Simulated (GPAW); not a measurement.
## Screening of a field by Cr2CCl2 MXene monolayer

Aim: the dipole that a field along the normal induces in Cr2CCl2 MXene monolayer.

Method: GPAW, PAW setups; layer in a repeated cell with vacuum, relaxation of atoms and in-plane cell, in the first sound run; inputs show where later runs differ, in GPAW 26.7.0.

## (1) The starting structure

The cell holds 5 atoms: 2 Cl, 2 Cr and 1 C. Its edges and angles: a = 2.836 Å, b = 2.836 Å, c = 21.385 Å, α = 90.0°, β = 90.0°, γ = 120.0°. Vacuum lies along c.

As a file:

```cif
data_structure
_symmetry_space_group_name_H-M 'P 1'
_symmetry_Int_Tables_number 1
_cell_length_a 2.8360
_cell_length_b 2.8360
_cell_length_c 21.3854
_cell_angle_alpha 90.000
_cell_angle_beta 90.000
_cell_angle_gamma 120.000
_cell_volume 148.95
loop_
_atom_site_label
_atom_site_type_symbol
_atom_site_fract_x
_atom_site_fract_y
_atom_site_fract_z
_atom_site_occupancy
Cl1 Cl 0.33333 0.66667 0.37409 1
Cr2 Cr 0.66667 0.33333 0.44767 1
C3 C 0.00000 0.00000 0.50000 1
Cr4 Cr 0.33333 0.66667 0.55233 1
Cl5 Cl 0.66667 0.33333 0.62591 1
```

## (2) Relaxing the atoms

Forces are removed first; all later runs use this geometry.

File run.py:

```python
import json
import numpy as np
from ase import Atoms
from ase.filters import FrechetCellFilter
from ase.optimize import BFGS
from gpaw import GPAW, PW

slab = Atoms(
    ['Cl', 'Cr', 'C', 'Cr', 'Cl'],
    positions=[
        [-0.00000, 1.63735, 8.00000],
        [1.41799, 0.81868, 9.57370],
        [0.00000, 0.00000, 10.69270],
        [-0.00000, 1.63735, 11.81170],
        [1.41799, 0.81868, 13.38539]],
    cell=[[2.83598, 0.0, 0.0], [-1.41799, 2.45603, 0.0], [0.0, 0.0, 21.3854]],
    pbc=[True, True, True],
    magmoms=[0.0, 2.0, 0.0, 2.0, 0.0])

slab.calc = GPAW(mode=PW(600), xc='PBE', kpts={'size': (12, 12, 1), 'gamma': True},
                 occupations={'name': 'fermi-dirac', 'width': 0.05}, nbands='160%',
                 convergence={'density': 1e-05}, maxiter=200,
                 symmetry={'tolerance': 1e-3}, txt='slab.txt')
result = {}
# The in-plane cell is free; stress needs a cell that repeats along all three vectors
path = []
opt = BFGS(FrechetCellFilter(slab, mask=[1, 1, 0, 0, 0, 1]), maxstep=0.2)
opt.attach(lambda: path.append((slab.get_potential_energy(), slab.positions.tolist(), slab.get_forces().tolist())))
result['relaxed'] = bool(opt.run(fmax=0.02, steps=45))
result['path'] = path
result['cell'] = slab.cell.tolist()
print('in-plane lattice', slab.cell.cellpar().round(4)[[0, 1, 5]])
energy = slab.get_potential_energy()
fermi = slab.calc.get_fermi_level()
v = slab.calc.get_electrostatic_potential().mean((0, 1)) - fermi
n = slab.calc.get_pseudo_density().mean((0, 1))
L = slab.cell[2, 2]
z = np.arange(len(v)) * L / len(v)
low, high = slab.positions[:, 2].min(), slab.positions[:, 2].max()
below, above = np.interp([low - 5.8, high + 5.8], z, v)
slopes = [np.interp(x, z, np.gradient(v, z)) for x in (low - 5.8, high + 5.8)]
eps = np.array([[slab.calc.get_eigenvalues(k, s) for k in range(len(slab.calc.get_ibz_k_points()))]
                for s in range(slab.calc.get_number_of_spins())]) - fermi
top, bottom = eps[eps < 0].max(), eps[eps > 0].min()
dipole = slab.get_dipole_moment()[2]
print(f'energy {energy:.4f} eV, Fermi level {fermi:.4f} eV, dipole {dipole:.5f} e A')
print(f'potential 5.8 A off the faces, from the Fermi level: lower {below:.4f} eV, upper {above:.4f} eV')
print(f'slope of the potential there: lower {slopes[0]:.5f}, upper {slopes[1]:.5f} eV/A')
print(f'nearest levels on the mesh: {top:.4f} and {bottom:.4f} eV')
print('magnetic moment', round(slab.get_magnetic_moment(), 3))
result.update(energy=energy, fermi=fermi, dipole=dipole, below=below, above=above, slopes=slopes, edges=[top, bottom],
              z=z.tolist(), v=v.tolist(), n=n.tolist(), positions=slab.positions.tolist(),
              forces=slab.get_forces(apply_constraint=False).tolist(), moments=slab.get_magnetic_moments().tolist())
json.dump(result, open('result.json', 'w'))
```

Command:

```console
> OMP_NUM_THREADS=1 OPENBLAS_NUM_THREADS=1 python run.py
```

The program printed:

```text
Step          Energy          fmax
BFGS:    0      -31.706008        3.037576
BFGS:    1      -32.156775        2.714488
BFGS:    2      -33.006361        1.733991
BFGS:    3      -33.251653        1.166885
BFGS:    4      -33.357170        1.249640
BFGS:    5      -33.521224        1.102817
BFGS:    6      -33.637256        0.727903
BFGS:    7      -33.680259        0.455278
BFGS:    8      -33.688908        0.471799
BFGS:    9      -33.717796        0.336867
BFGS:   10      -33.735736        0.415834
BFGS:   11      -33.487808        2.325618
BFGS:   12      -33.757713        0.272214
BFGS:   13      -33.761935        0.040465
BFGS:   14      -33.761963        0.035305
BFGS:   15      -33.761957        0.030792
BFGS:   16      -33.761934        0.029960
BFGS:   17      -33.761878        0.026494
BFGS:   18      -33.761883        0.026766
BFGS:   19      -33.761902        0.029435
BFGS:   20      -33.761800        0.020259
BFGS:   21      -33.761805        0.007256
in-plane lattice [  3.178   3.178 120.   ]
energy -33.7467 eV, Fermi level -0.4179 eV, dipole 0.00019 e A
potential 5.8 A off the faces, from the Fermi level: lower 5.2039 eV, upper 5.2042 eV
slope of the potential there: lower -0.00012, upper -0.00003 eV/A
nearest levels on the mesh: -0.0251 and 0.0107 eV
magnetic moment 3.262
```

It took 60 min on 1 thread of Arm Neoverse V1, shared host; peak memory 0.68 GiB.

Numbers from this step:

| Quantity | Value |
| --- | --- |
| dipole along the normal | 1.93e-4 e·Å |
| levels nearest the Fermi level on the mesh | -0.02512, 0.01072 eV from the Fermi level |
| site moments | 0.002960, 1.621, -0.09347, 1.621, 0.002960 μB |
| sum of the site moments | 3.154 μB |

The electrostatic potential energy of an electron (without an applied field's), less the Fermi level, planar mean oscillates, so the rows of the table below give means over windows of 1.37 Å about each position, cut where the curve ends. Its maxima inside the range that stand out by 2 % of the span (Å: eV): 8.9: -2.97, 10.3: -10.3, 11.1: -10.3, 12.5: -2.97. Its minima: 8.1: -18.9, 9.8: -14.7, 10.7: -13.3, 11.6: -14.7, 13.3: -18.9.

Electrostatic potential energy of an electron (without an applied field's), less the Fermi level, planar mean against z; means over each step:

z (Å), electrostatic potential energy of an electron (without an applied field's), less the Fermi level, planar mean (eV) and a bar from the least value:
```
     0.69        5.2 ##############################
     2.06        5.2 ##############################
     3.43        5.2 ##############################
     4.79        5.2 ##############################
     6.17        5.1 ##############################
     7.54       -4.9 #############
     8.91       -7.7 ########
    10.28      -12.4 
    11.65      -10.8 ###
    13.02      -10.2 ####
    14.39        2.7 ##########################
    15.76        5.2 ##############################
    17.12        5.2 ##############################
    18.50        5.2 ##############################
    19.86        5.2 ##############################
    21.23        5.2 ##############################
```

The pseudo valence density, planar mean oscillates, so the rows of the table below give means over windows of 1 Å about each position, cut where the curve ends. Its maxima inside the range that stand out by 2 % of the span (Å: e/Å³): 7.9: 0.529, 8.4: 0.570, 9.8: 0.610, 10.8: 0.621, 11.6: 0.610, 13.0: 0.570, 13.5: 0.529. Its minima: 8.0: 0.505, 9.1: 0.313, 10.1: 0.578, 11.3: 0.578, 12.3: 0.313, 13.3: 0.505.

Table of pseudo valence density, planar mean by z; means over each step:

| z (Å) | pseudo valence density, planar mean (e/Å³) |
| --- | --- |
| 4 | 5.8e-6 |
| 5 | 1.4e-4 |
| 6 | 0.00389 |
| 7 | 0.114 |
| 8 | 0.502 |
| 9 | 0.394 |
| 10 | 0.581 |
| 11 | 0.604 |
| 12 | 0.435 |
| 13 | 0.502 |
| 14 | 0.278 |
| 15 | 0.0152 |
| 16 | 5.1e-4 |
| 17 | 2.0e-5 |

Site moment by atom:

| atom | site moment (μB) |
| --- | --- |
| Cl1 | 0.00 |
| Cr2 | 1.62 |
| C3 | -0.09 |
| Cr4 | 1.62 |
| Cl5 | 0.00 |

The relaxation lowered the energy of the cell by 2.07 eV (energies extrapolated to zero smearing; the optimiser's log prints free energies). The largest force left on a free atom is 0.0073 eV/Å.

## (3) Plane waves, PBE

The work function is the vacuum plateau of the electrostatic potential less the Fermi level; a dipole layer lets the two faces have plateaus of their own.

This step: GPAW, PAW setups; slab in vacuum (GPAW 26.7.0).

The cell differs from the one that the last finished run ended in (c 21.385 → 21.166 Å).

Edit run.py of step 2 so:

```diff
@@ -3,4 +3,2 @@
 from ase import Atoms
-from ase.filters import FrechetCellFilter
-from ase.optimize import BFGS
 from gpaw import GPAW, PW
@@ -10,24 +8,17 @@
     positions=[
-        [-0.00000, 1.63735, 8.00000],
-        [1.41799, 0.81868, 9.57370],
-        [0.00000, 0.00000, 10.69270],
-        [-0.00000, 1.63735, 11.81170],
-        [1.41799, 0.81868, 13.38539]],
-    cell=[[2.83598, 0.0, 0.0], [-1.41799, 2.45603, 0.0], [0.0, 0.0, 21.3854]],
-    pbc=[True, True, True],
+        [-0.00000, 1.83484, 8.00000],
+        [1.58902, 0.91743, 9.65187],
+        [-0.00000, -0.00000, 10.58319],
+        [-0.00000, 1.83484, 11.51451],
+        [1.58902, 0.91743, 13.16637]],
+    cell=[[3.17805, -0.0, 0.0], [-1.58902, 2.75227, 0.0], [0.0, 0.0, 21.1664]],
+    pbc=[True, True, False],
     magmoms=[0.0, 2.0, 0.0, 2.0, 0.0])
 
-slab.calc = GPAW(mode=PW(600), xc='PBE', kpts={'size': (12, 12, 1), 'gamma': True},
+slab.calc = GPAW(mode=PW(500), xc='PBE', kpts={'size': (12, 12, 1), 'gamma': True},
                  occupations={'name': 'fermi-dirac', 'width': 0.05}, nbands='160%',
                  convergence={'density': 1e-05}, maxiter=200,
+                 poissonsolver={'dipolelayer': 'xy'},
                  symmetry={'tolerance': 1e-3}, txt='slab.txt')
 result = {}
-# The in-plane cell is free; stress needs a cell that repeats along all three vectors
-path = []
-opt = BFGS(FrechetCellFilter(slab, mask=[1, 1, 0, 0, 0, 1]), maxstep=0.2)
-opt.attach(lambda: path.append((slab.get_potential_energy(), slab.positions.tolist(), slab.get_forces().tolist())))
-result['relaxed'] = bool(opt.run(fmax=0.02, steps=45))
-result['path'] = path
-result['cell'] = slab.cell.tolist()
-print('in-plane lattice', slab.cell.cellpar().round(4)[[0, 1, 5]])
 energy = slab.get_potential_energy()
```

The program printed:

```text
energy -33.7125 eV, Fermi level -0.3679 eV, dipole -0.00004 e A
potential 5.8 A off the faces, from the Fermi level: lower 5.2001 eV, upper 5.2076 eV
slope of the potential there: lower -0.00009, upper 0.00009 eV/A
nearest levels on the mesh: -0.0248 and 0.0102 eV
magnetic moment 3.261
```

Wall time 2.7 min (1 thread); peak memory 0.33 GiB.

Numbers from this step:

```
dipole along the normal                    : -4.40e-5 e·Å
levels nearest the Fermi level on the mesh : -0.02484, 0.01016 eV from the Fermi level
upper work function                        : 5.208 eV
lower work function                        : 5.200 eV
site moments                               : 0.002908, 1.620, -0.09344, 1.620, 0.002908 μB
sum of the site moments                    : 3.153 μB
```

The electrostatic potential energy of an electron (without an applied field's), less the Fermi level, planar mean oscillates, so the rows of the table below give means over windows of 1.42 Å about each position, cut where the curve ends. Its maxima inside the range that stand out by 2 % of the span (Å: eV): 8.8: -2.97, 10.2: -10.2, 11.0: -10.2, 12.4: -2.97. Its minima: 8.0: -18.8, 9.6: -14.7, 10.6: -13.3, 11.5: -14.7, 13.1: -18.8.

Table of electrostatic potential energy of an electron (without an applied field's), less the Fermi level, planar mean by z; means over each step:

| z (Å) | electrostatic potential energy of an electron (without an applied field's), less the Fermi level, planar mean (eV) |
| --- | --- |
| 0.71 | 5.20 |
| 2.13 | 5.20 |
| 3.55 | 5.20 |
| 4.97 | 5.20 |
| 6.39 | 4.71 |
| 7.81 | -8.96 |
| 9.23 | -8.64 |
| 10.65 | -11.6 |
| 12.07 | -8.07 |
| 13.49 | -7.97 |
| 14.91 | 4.89 |
| 16.33 | 5.20 |
| 17.75 | 5.21 |
| 19.17 | 5.21 |
| 20.59 | 5.21 |

Pseudo valence density, planar mean against z:

z (Å), pseudo valence density, planar mean (e/Å³) and a bar:
```
      4.5      0.000 
      5.0      0.000 
      5.5      0.001 
      6.0      0.004 
      6.5      0.021 #
      7.0      0.110 #####
      7.5      0.422 ####################
      8.0      0.515 #########################
      8.5      0.499 ########################
      9.0      0.319 ###############
      9.5      0.533 ##########################
     10.0      0.579 ############################
     10.5      0.620 ##############################
     11.0      0.592 #############################
     11.5      0.609 #############################
     12.0      0.346 #################
     12.5      0.407 ####################
     13.0      0.543 ##########################
     13.5      0.502 ########################
     14.0      0.188 #########
     14.5      0.037 ##
     15.0      0.006 
     15.5      0.001 
     16.0      0.000 
     16.5      0.000
```

The potential is flat to 8.5e-5 eV/Å where it is read, so the vacuum is wide enough.

## (4) In a field

A uniform field along the normal polarises the slab; the atoms stay fixed, so this is the electronic response alone.

Edit run.py of step 3 so:

```diff
@@ -4,2 +4,3 @@
 from gpaw import GPAW, PW
+from gpaw.external import ConstantElectricField
 
@@ -21,2 +22,3 @@
                  poissonsolver={'dipolelayer': 'xy'},
+                 external=ConstantElectricField(-0.2, [0, 0, 1]),
                  symmetry={'tolerance': 1e-3}, txt='slab.txt')
```

The program printed:

```text
energy -33.7194 eV, Fermi level -0.3689 eV, dipole -0.06508 e A
potential 5.8 A off the faces, from the Fermi level: lower 4.5322 eV, upper 5.8786 eV
slope of the potential there: lower -0.00008, upper 0.00007 eV/A
nearest levels on the mesh: -0.0245 and 0.0104 eV
magnetic moment 3.261
```

The job ended after 22 min (1 thread; peak memory 0.65 GiB).

This step gave:

| Item | Value |
| --- | --- |
| dipole along the normal | -0.06508 e·Å |
| levels nearest the Fermi level on the mesh | -0.02448, 0.01044 eV from the Fermi level |
| site moments | 0.002438, 1.616, -0.09345, 1.625, 0.003372 μB |
| potential below the slab, the applied field's own ramp left out | 4.532 eV from the Fermi level |
| potential above the slab, the applied field's own ramp left out | 5.879 eV from the Fermi level |

The electrostatic potential energy of an electron (without an applied field's), less the Fermi level, planar mean oscillates, so the rows of the table below give means over windows of 1.42 Å about each position, cut where the curve ends. Its maxima inside the range that stand out by 2 % of the span (Å: eV): 8.8: -3.30, 10.2: -10.3, 11.0: -10.1, 12.4: -2.63. Its minima: 8.0: -19.3, 9.6: -14.8, 10.6: -13.3, 11.5: -14.5, 13.1: -18.4.

The electrostatic potential energy of an electron (without an applied field's), less the Fermi level, planar mean by z; means over each step:

z (Å), electrostatic potential energy of an electron (without an applied field's), less the Fermi level, planar mean (eV) and a bar from the least value:
```
     0.71        4.6 ############################
     2.13        4.5 ############################
     3.55        4.5 ############################
     4.97        4.5 ############################
     6.39        4.1 ###########################
     7.81       -9.5 ####
     9.23       -8.9 #####
    10.65      -11.6 
    12.07       -7.8 #######
    13.49       -7.4 #######
    14.91        5.6 #############################
    16.33        5.9 ##############################
    17.75        5.9 ##############################
    19.17        5.9 ##############################
    20.59        5.8 ##############################
```

The dipole is now -0.0651 e Å, against -4.4e-5 in the run without a field.

## (5) In a field

Edit run.py of step 4 so:

```diff
@@ -22,3 +22,3 @@
                  poissonsolver={'dipolelayer': 'xy'},
-                 external=ConstantElectricField(-0.2, [0, 0, 1]),
+                 external=ConstantElectricField(-0.1, [0, 0, 1]),
                  symmetry={'tolerance': 1e-3}, txt='slab.txt')
```

The program printed:

```text
energy -33.7145 eV, Fermi level -0.3682 eV, dipole -0.03253 e A
potential 5.8 A off the faces, from the Fermi level: lower 4.8678 eV, upper 5.5407 eV
slope of the potential there: lower -0.00008, upper 0.00007 eV/A
nearest levels on the mesh: -0.0245 and 0.0104 eV
magnetic moment 3.261
```

Run time: 17 min. Hardware: 1 thread; peak memory 0.66 GiB.

This step gave:

```
dipole along the normal                                         : -0.03253 e·Å
levels nearest the Fermi level on the mesh                      : -0.02445, 0.01044 eV from the Fermi level
site moments                                                    : 0.002677, 1.618, -0.09345, 1.622, 0.003143 μB
potential below the slab, the applied field's own ramp left out : 4.868 eV from the Fermi level
potential above the slab, the applied field's own ramp left out : 5.541 eV from the Fermi level
```

The electrostatic potential energy of an electron (without an applied field's), less the Fermi level, planar mean oscillates, so the rows of the table below give means over windows of 1.42 Å about each position, cut where the curve ends. Its maxima inside the range that stand out by 2 % of the span (Å: eV): 8.8: -3.14, 10.2: -10.3, 11.0: -10.2, 12.4: -2.80. Its minima: 8.0: -19.1, 9.6: -14.7, 10.6: -13.3, 11.5: -14.6, 13.1: -18.6.

Table of electrostatic potential energy of an electron (without an applied field's), less the Fermi level, planar mean by z; means over each step:

| z (Å) | electrostatic potential energy of an electron (without an applied field's), less the Fermi level, planar mean (eV) |
| --- | --- |
| 0.71 | 4.91 |
| 2.13 | 4.87 |
| 3.55 | 4.87 |
| 4.97 | 4.86 |
| 6.39 | 4.38 |
| 7.81 | -9.22 |
| 9.23 | -8.76 |
| 10.65 | -11.6 |
| 12.07 | -7.93 |
| 13.49 | -7.70 |
| 14.91 | 5.22 |
| 16.33 | 5.54 |
| 17.75 | 5.54 |
| 19.17 | 5.54 |
| 20.59 | 5.51 |

The dipole is now -0.0325 e Å, against -4.4e-5 in the run without a field.

## (6) Field on

Edit run.py of step 5 so:

```diff
@@ -22,3 +22,3 @@
                  poissonsolver={'dipolelayer': 'xy'},
-                 external=ConstantElectricField(-0.1, [0, 0, 1]),
+                 external=ConstantElectricField(-0.05, [0, 0, 1]),
                  symmetry={'tolerance': 1e-3}, txt='slab.txt')
```

The program printed:

```text
energy -33.7133 eV, Fermi level -0.3680 eV, dipole -0.01628 e A
potential 5.8 A off the faces, from the Fermi level: lower 5.0355 eV, upper 5.3723 eV
slope of the potential there: lower -0.00007, upper 0.00007 eV/A
nearest levels on the mesh: -0.0244 and 0.0104 eV
magnetic moment 3.261
```

Run time: 18 min. Hardware: 1 thread; peak memory 0.65 GiB.

The electrostatic potential energy of an electron (without an applied field's), less the Fermi level, planar mean oscillates, so the rows of the table below give means over windows of 1.42 Å about each position, cut where the curve ends. Its maxima inside the range that stand out by 2 % of the span (Å: eV): 8.8: -3.05, 10.2: -10.2, 11.0: -10.2, 12.4: -2.89. Its minima: 8.0: -19.0, 9.6: -14.7, 10.6: -13.3, 11.5: -14.6, 13.1: -18.7.

Table of electrostatic potential energy of an electron (without an applied field's), less the Fermi level, planar mean by z; means over each step:

| z (Å) | electrostatic potential energy of an electron (without an applied field's), less the Fermi level, planar mean (eV) |
| --- | --- |
| 0.71 | 5.06 |
| 2.13 | 5.04 |
| 3.55 | 5.04 |
| 4.97 | 5.03 |
| 6.39 | 4.55 |
| 7.81 | -9.09 |
| 9.23 | -8.70 |
| 10.65 | -11.6 |
| 12.07 | -8.00 |
| 13.49 | -7.84 |
| 14.91 | 5.06 |
| 16.33 | 5.37 |
| 17.75 | 5.37 |
| 19.17 | 5.37 |
| 20.59 | 5.36 |

[end of part 1 of 2]

[Logs are printed without paths, hosts, clocks, repeated set-up lines and the standing remarks that a program may print on its own settings, such as how far it seeks lower states.]

[Hosts, paths, dates, database ids (printed as entryN), source tags and the programs' standing remarks are cut or masked in the printed files.]
